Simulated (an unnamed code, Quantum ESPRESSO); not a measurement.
# honeycomb CdO, 1 layer in a field-effect set-up, part 2 of 7

Wanted: induced charge and band edges of honeycomb CdO, 1 layer beside a charged plate.

Quantum ESPRESSO 7.5; plane-wave DFT, PBE, GBRV ultrasoft pseudopotentials; geometry by the unnamed code with PAW datasets.

So far: Set-up; Geometry from the unnamed code.

### Step 3. SCF with pw.x: neutral sheet, no gate

The neutral sheet is the reference for densities and bands.

Level of this step: plane-wave DFT, PBE, GBRV ultrasoft pseudopotentials (Quantum ESPRESSO 7.5).

g0.in reads:

```
&control
  prefix = 'g0'
  outdir = './out'
  pseudo_dir = './pseudo'
  calculation = 'scf'
  tprnfor = .true.
  tefield = .true.
  dipfield = .true.
/
&system
  ibrav = 0
  nat = 2
  ntyp = 2
  ecutwfc = 40
  ecutrho = 200
  occupations = 'smearing'
  smearing = 'fd'
  degauss = 0.004
  edir = 3
  emaxpos = 0.251636
  eopreg = 0.01
  eamp = 0.0
  nbnd = 15
/
&electrons
  conv_thr = 1e-07
  mixing_beta = 0.4
  electron_maxstep = 120
  mixing_mode = 'local-TF'
/
ATOMIC_SPECIES
  O   15.9990  o_pbe_v1.2.uspp.F.UPF
  Cd  112.4140  cd_pbe_v1.uspp.F.UPF
CELL_PARAMETERS angstrom
  3.66607671980194 0.00000000000000 0.00000000000000
  -1.83303835990097 3.17491557157121 -0.00000000000000
  0.00000000000000 -0.00000000000000 22.00000000000000
ATOMIC_POSITIONS crystal
  O   0.666666666667 0.333333333333 0.499999880771
  Cd  0.333333333333 0.666666666667 0.500000119229
K_POINTS automatic
  12 12 1 0 0 0
```

Launch:

```bash
$ OMP_NUM_THREADS=1 mpirun -n 4 pw.x -nk 4 -in g0.in > g0.out
```

The log of the run:

```text
Program PWSCF v.7.5 starts
[citation notice left out]

     Parallel version (MPI & OpenMP), running on       4 processor cores
     Number of MPI processes:                 4
     Threads/MPI process:                     1

     MPI processes distributed on     1 nodes
[...]
Current dimensions of program PWSCF are:
     Max number of different atomic species (ntypx) = 10
     Max number of k-points (npk) =  40000
     Max angular momentum in pseudopotentials (lmaxx) =  4
     Presently no symmetry can be used with electric field

     K-points division:     npool     =       4
     Subspace diagonalization in iterative solution of the eigenvalue problem:
     a serial algorithm will be used

     G-vector sticks info
     --------------------
     sticks:   dense  smooth     PW     G-vecs:    dense   smooth      PW
     Sum         661     517    163                82615    58895   10913

     Using Slab Decomposition

     bravais-lattice index     =            0
     lattice parameter (alat)  =       6.9279  a.u.
     unit-cell volume          =    1728.0369 (a.u.)^3
     number of atoms/cell      =            2
     number of atomic types    =            2
     number of electrons       =        18.00
     number of Kohn-Sham states=           15
     kinetic-energy cutoff     =      40.0000  Ry
     charge density cutoff     =     200.0000  Ry
     scf convergence threshold =      1.0E-07
     mixing beta               =       0.4000
     number of iterations used =            8  local-TF  mixing
     Exchange-correlation= SLA  PW   PBE  PBE
                           (   1   4   3   4   0   0   0)

     celldm(1)=   6.927881  celldm(2)=   0.000000  celldm(3)=   0.000000
     celldm(4)=   0.000000  celldm(5)=   0.000000  celldm(6)=   0.000000

     crystal axes: (cart. coord. in units of alat)
               a(1) = (   1.000000   0.000000   0.000000 )
               a(2) = (  -0.500000   0.866025  -0.000000 )
               a(3) = (   0.000000  -0.000000   6.000966 )

     reciprocal axes: (cart. coord. in units 2 pi/alat)
               b(1) = (  1.000000  0.577350  0.000000 )
               b(2) = ( -0.000000  1.154701  0.000000 )
               b(3) = ( -0.000000  0.000000  0.166640 )

     PseudoPot. # 1 for O  read from file:
     ./pseudo/o_pbe_v1.2.uspp.F.UPF
     Pseudo is Ultrasoft + core correction, Zval =  6.0
     Generated by new atomic code, or converted to UPF format
     Using radial grid of  737 points,  5 beta functions with:
                l(1) =   0
                l(2) =   0
                l(3) =   1
                l(4) =   1
                l(5) =   2
     Q(r) pseudized with  8 coefficients,  rinner =    0.900   0.900   0.900
                                                       0.900   0.900

     PseudoPot. # 2 for Cd read from file:
     ./pseudo/cd_pbe_v1.uspp.F.UPF
     Pseudo is Ultrasoft + core correction, Zval = 12.0
     Generated by new atomic code, or converted to UPF format
     Using radial grid of  889 points,  6 beta functions with:
                l(1) =   0
                l(2) =   0
                l(3) =   1
                l(4) =   1
                l(5) =   2
                l(6) =   2
     Q(r) pseudized with  6 coefficients,  rinner =    1.000   1.000   1.000
                                                       1.000   1.000

     atomic species   valence    mass     pseudopotential
     O                 6.00    15.99900     O ( 1.00)
     Cd               12.00   112.41400     Cd( 1.00)

     No symmetry found

   Cartesian axes

     site n.     atom                  positions (alat units)
         1        O      tau(   1) = (   0.5000000   0.2886751   3.0004820  )
         2        Cd     tau(   2) = (  -0.0000000   0.5773503   3.0004835  )

     number of k points=    74  Fermi-Dirac smearing, width (Ry)=  0.0040
                       cart. coord. in units 2pi/alat
        k(    1) = (   0.0000000   0.0000000   0.0000000), wk =   0.0138889
        k(    2) = (   0.0000000   0.0962250   0.0000000), wk =   0.0277778
        k(    3) = (   0.0000000   0.1924501   0.0000000), wk =   0.0277778
        k(    4) = (   0.0000000   0.2886751   0.0000000), wk =   0.0277778
        k(    5) = (   0.0000000   0.3849002   0.0000000), wk =   0.0277778
        k(    6) = (   0.0000000   0.4811252   0.0000000), wk =   0.0277778
        k(    7) = (   0.0000000  -0.5773503   0.0000000), wk =   0.0138889
        k(    8) = (   0.0833333   0.0481125   0.0000000), wk =   0.0277778
        k(    9) = (   0.0833333   0.1443376   0.0000000), wk =   0.0277778
        k(   10) = (   0.0833333   0.2405626   0.0000000), wk =   0.0277778
[...]
k(   74) = (  -0.5000000  -0.8660254   0.0000000), wk =   0.0138889

     Dense  grid:    82615 G-vectors     FFT dimensions: (  32,  32, 192)

     Smooth grid:    58895 G-vectors     FFT dimensions: (  27,  27, 180)

     Check: negative core charge=   -0.000001

     Initial potential from superposition of free atoms

     starting charge      17.5000, renormalised to      18.0000

     negative rho (up, down):  2.305E-02 0.000E+00

     Adding external electric field

     Computed dipole along edir(3) :
        Dipole                0.0000 Ry au,          0.0000 Debye
        Dipole field          0.0000 Ry au,

        Potential amp.       -0.0000 Ry
        Total length         41.1582 bohr

     Starting wfcs are   13 randomized atomic wfcs +    2 random wfcs

     Self-consistent Calculation

     iteration #  1     ecut=    40.00 Ry     beta= 0.40
     Davidson diagonalization with overlap
     ethr =  1.00E-02,  avg # of iterations =  9.2

     negative rho (up, down):  2.176E-02 0.000E+00

     Adding external electric field

     Computed dipole along edir(3) :
        Dipole               -0.0402 Ry au,         -0.1021 Debye
        Dipole field         -0.0003 Ry au,

        Potential amp.        0.0240 Ry
        Total length         41.1582 bohr

     total energy              =    -146.98850701 Ry
     estimated scf accuracy    <       0.32434986 Ry

     iteration #  2     ecut=    40.00 Ry     beta= 0.40
[...]
negative rho (up, down):  2.163E-02 0.000E+00

[...]
Dipole               -0.0775 Ry au,         -0.1969 Debye
[...]
total energy              =    -146.97990283 Ry
     estimated scf accuracy    <       0.08147325 Ry

     iteration #  3     ecut=    40.00 Ry     beta= 0.40
[...]
negative rho (up, down):  2.252E-02 0.000E+00

[...]
Dipole               -0.0907 Ry au,         -0.2304 Debye
[...]
total energy              =    -146.98351480 Ry
     estimated scf accuracy    <       0.01284537 Ry

     iteration #  4     ecut=    40.00 Ry     beta= 0.40
[...]
negative rho (up, down):  2.266E-02 0.000E+00

[...]
Dipole               -0.0934 Ry au,         -0.2374 Debye
[...]
total energy              =    -146.98443540 Ry
     estimated scf accuracy    <       0.00184862 Ry

     iteration #  5     ecut=    40.00 Ry     beta= 0.40
[...]
negative rho (up, down):  2.298E-02 0.000E+00

[...]
Dipole               -0.0894 Ry au,         -0.2272 Debye
[...]
total energy              =    -146.98439904 Ry
     estimated scf accuracy    <       0.00059769 Ry

     iteration #  6     ecut=    40.00 Ry     beta= 0.40
[...]
negative rho (up, down):  2.310E-02 0.000E+00

[...]
Dipole               -0.0727 Ry au,         -0.1849 Debye
[...]
total energy              =    -146.98446652 Ry
     estimated scf accuracy    <       0.00029492 Ry

     iteration #  7     ecut=    40.00 Ry     beta= 0.40
[...]
negative rho (up, down):  2.308E-02 0.000E+00

[...]
Dipole               -0.0391 Ry au,         -0.0994 Debye
[...]
total energy              =    -146.98450453 Ry
     estimated scf accuracy    <       0.00019924 Ry

     iteration #  8     ecut=    40.00 Ry     beta= 0.40
[...]
negative rho (up, down):  2.326E-02 0.000E+00

[...]
Dipole               -0.0168 Ry au,         -0.0428 Debye
[...]
total energy              =    -146.98452799 Ry
     estimated scf accuracy    <       0.00003907 Ry

     iteration #  9     ecut=    40.00 Ry     beta= 0.40
[...]
negative rho (up, down):  2.365E-02 0.000E+00

[...]
Dipole               -0.0048 Ry au,         -0.0121 Debye
[...]
total energy              =    -146.98451472 Ry
     estimated scf accuracy    <       0.00009259 Ry

     iteration # 10     ecut=    40.00 Ry     beta= 0.40
[...]
negative rho (up, down):  2.363E-02 0.000E+00

[...]
Dipole               -0.0029 Ry au,         -0.0074 Debye
[...]
total energy              =    -146.98451798 Ry
     estimated scf accuracy    <       0.00001074 Ry

     iteration # 11     ecut=    40.00 Ry     beta= 0.40
[...]
negative rho (up, down):  2.357E-02 0.000E+00

[...]
Dipole               -0.0012 Ry au,         -0.0030 Debye
[...]
total energy              =    -146.98451934 Ry
     estimated scf accuracy    <       0.00000167 Ry

     iteration # 12     ecut=    40.00 Ry     beta= 0.40
[...]
negative rho (up, down):  2.356E-02 0.000E+00

[...]
Dipole               -0.0010 Ry au,         -0.0025 Debye
[...]
total energy              =    -146.98451960 Ry
     estimated scf accuracy    <       0.00000042 Ry

     iteration # 13     ecut=    40.00 Ry     beta= 0.40
[...]
negative rho (up, down):  2.361E-02 0.000E+00

[...]
Dipole               -0.0005 Ry au,         -0.0012 Debye
[...]
total energy              =    -146.98451966 Ry
     estimated scf accuracy    <       0.00000019 Ry

     iteration # 14     ecut=    40.00 Ry     beta= 0.40
[...]
negative rho (up, down):  2.357E-02 0.000E+00

[...]
Dipole               -0.0002 Ry au,         -0.0006 Debye
[...]
End of self-consistent calculation

          k = 0.0000 0.0000 0.0000 (  7301 PWs)   bands (ev):

   -20.0965 -10.8865 -10.8865  -9.9694  -9.9694  -9.9171  -5.2815  -3.4899
    -3.4899  -2.7151   0.5069   0.9943   1.5749   1.5833   2.9957

          k = 0.0000 0.0962 0.0000 (  7298 PWs)   bands (ev):

   -20.0804 -10.8769 -10.8448  -9.9950  -9.9721  -9.9009  -5.2078  -3.9369
    -3.5948  -2.2783   0.5732   1.0996   1.6670   1.6919   3.0810

          k = 0.0000 0.1925 0.0000 (  7332 PWs)   bands (ev):

   -20.0364 -10.8374 -10.7264 -10.0621  -9.9793  -9.8579  -5.0067  -4.6647
    -3.8805  -1.5688   0.7665   1.4147   1.9459   2.0157   3.3382

          k = 0.0000 0.2887 0.0000 (  7362 PWs)   bands (ev):

   -19.9767 -10.7487 -10.5519 -10.1477  -9.9893  -9.7984  -5.4442  -4.7318
    -4.2720  -0.7780   1.0727   1.9374   2.4181   2.5476   3.7690

          k = 0.0000 0.3849 0.0000 (  7404 PWs)   bands (ev):

   -19.9173 -10.6112 -10.3595 -10.2271  -9.9992  -9.7292  -6.1844  -4.6700
    -4.4553   0.0685   1.4701   2.6634   3.0857   3.2654   4.3460

          k = 0.0000 0.4811 0.0000 (  7392 PWs)   bands (ev):

   -19.8741 -10.4714 -10.2820 -10.2038 -10.0064  -9.6581  -6.7533  -4.9695
    -4.2514   0.9112   1.8926   3.3445   3.6407   3.9145   4.2671

[...]
the Fermi energy is    -3.0736 ev

!    total energy              =    -146.98451970 Ry
     estimated scf accuracy    <       0.00000003 Ry
     smearing contrib. (-TS)   =      -0.00000129 Ry
     internal energy E=F+TS    =    -146.98451841 Ry

     The total energy is F=E-TS. E is the sum of the following terms:
     one-electron contribution =    -614.18512975 Ry
     hartree contribution      =     316.01653041 Ry
     xc contribution           =     -46.64936107 Ry
     ewald contribution        =     197.83344200 Ry
     electric field correction =       0.00000000 Ry

     convergence has been achieved in  14 iterations

     negative rho (up, down):  2.357E-02 0.000E+00

     Forces acting on atoms (cartesian axes, Ry/au):

     atom    1 type  1   force =     0.00000198   -0.00000017    0.00009261
     atom    2 type  2   force =    -0.00000198    0.00000017   -0.00009261

     Total force =     0.000131     Total SCF correction =     0.000511
     SCF correction compared to forces is large: reduce conv_thr to get better values

[...]
=------------------------------------------------------------------------------=
   JOB DONE.
=------------------------------------------------------------------------------=
[key lines of the parts left out:]
Dipole field         -0.0000 Ry au,
```

Hardware: 4 MPI ranks of Arm Neoverse V2, shared host.

Read from the output:

```
free energy                          : -1999.8263 eV
Fermi energy                         : -3.074 eV
dipole along the normal              : -1.25e-4 e·Å
valence top, on the run's zero       : -3.490 eV
conduction bottom, on the run's zero : -2.715 eV
gap by band count                    : 0.7748 eV
```

The run needed 14 iterations to bring the estimated error under 1e-07 Ry.

### Step 4. Valence density

The density shows how far the electrons spill into the vacuum.

g0.rho.in reads:

```
&inputpp
  prefix = 'g0'
  outdir = './out'
  filplot = 'g0.rho.dat'
  plot_num = 0
/
```

Launch:

```bash
$ OMP_NUM_THREADS=1 mpirun -n 4 pp.x -in g0.rho.in > g0.rho.out
```

The log of the run:

```text
[banner, memory and clock lines left out]
Program POST-PROC v.7.5 starts

          URL

     ./out/g0.save/

     IMPORTANT: XC functional enforced from input :
     Exchange-correlation= PBE
                           (   1   4   3   4   0   0   0)
     Any further DFT definition will be discarded
     Please, verify this is what you really want

     Check: negative core charge=   -0.000001

     negative rho (up, down):  2.357E-02 0.000E+00

     Adding external electric field

     Computed dipole along edir(3) :
        Dipole               -0.0002 Ry au,         -0.0006 Debye
        Dipole field         -0.0000 Ry au,

        Potential amp.        0.0001 Ry
        Total length         41.1582 bohr

     Calling punch_plot, plot_num =   0
     Writing data to file  g0.rho.dat
     Message from routine chdens:
     namelist plot not found or invalid, exiting
```

Numbers from this step:

- electrons by integration: 18.00 e

Mean over planes. Table of valence density, planar mean by z:

| z (Å) | valence density, planar mean (e/Å³) |
| --- | --- |
| 7 | 2.0e-5 |
| 8 | 3.0e-4 |
| 9 | 0.00520 |
| 10 | 0.120 |
| 11 | 1.36 |
| 12 | 0.120 |
| 13 | 0.00520 |
| 14 | 3.0e-4 |
| 15 | 2.0e-5 |

Valence density in the ca plane at fractional y = 0.333, with atoms of O within 0.2 Å of it. It is the smooth field of the valence electrons, not physical close to the nuclei.

Values in e/Å³, 6 rows by 16 columns, each cell a mean:
```
0.0 0.0 0.0 0.0 0.0 0.0 0.0 0.3 0.7 0.1 0.0 0.0 0.0 0.0 0.0 0.0
0.0 0.0 0.0 0.0 0.0 0.0 0.0 1.6 3.9 0.1 0.0 0.0 0.0 0.0 0.0 0.0
0.0 0.0 0.0 0.0 0.0 0.0 0.0 1.1 2.6 0.1 0.0 0.0 0.0 0.0 0.0 0.0
0.0 0.0 0.0 0.0 0.0 0.0 0.0 0.2 0.4 0.1 0.0 0.0 0.0 0.0 0.0 0.0
0.0 0.0 0.0 0.0 0.0 0.0 0.0 0.2 0.3 0.0 0.0 0.0 0.0 0.0 0.0 0.0
0.0 0.0 0.0 0.0 0.0 0.0 0.0 0.1 0.2 0.0 0.0 0.0 0.0 0.0 0.0 0.0
```
Columns run along c (16.0 Å, from fractional 0.14 to 0.86 of the cell), rows up along a (3.7 Å). Atoms in or near the plane, at fractional coordinates: O at (0.50, 0.67).

### Step 5. Electrostatic potential

The neutral sheet's potential is written as the reference.

g0.pot.in reads:

```
&inputpp
  prefix = 'g0'
  outdir = './out'
  filplot = 'g0.pot.dat'
  plot_num = 11
/
```

Launch:

```bash
$ OMP_NUM_THREADS=1 mpirun -n 4 pp.x -in g0.pot.in > g0.pot.out
```

[end of part 2 of 7]

[Logs are printed without paths, hosts, clocks, repeated set-up lines and the standing remarks that a program may print on its own settings, such as how far it seeks lower states.]

[Hosts, paths, dates, database ids (printed as entryN), source tags and the programs' standing remarks are cut or masked in the printed files.]

[Maps of the electrostatic potential energy from the unnamed code leave out the sawtooth potential of an applied field or a dipole correction, so their vacuum need not be flat; planar profiles and work functions include it.]
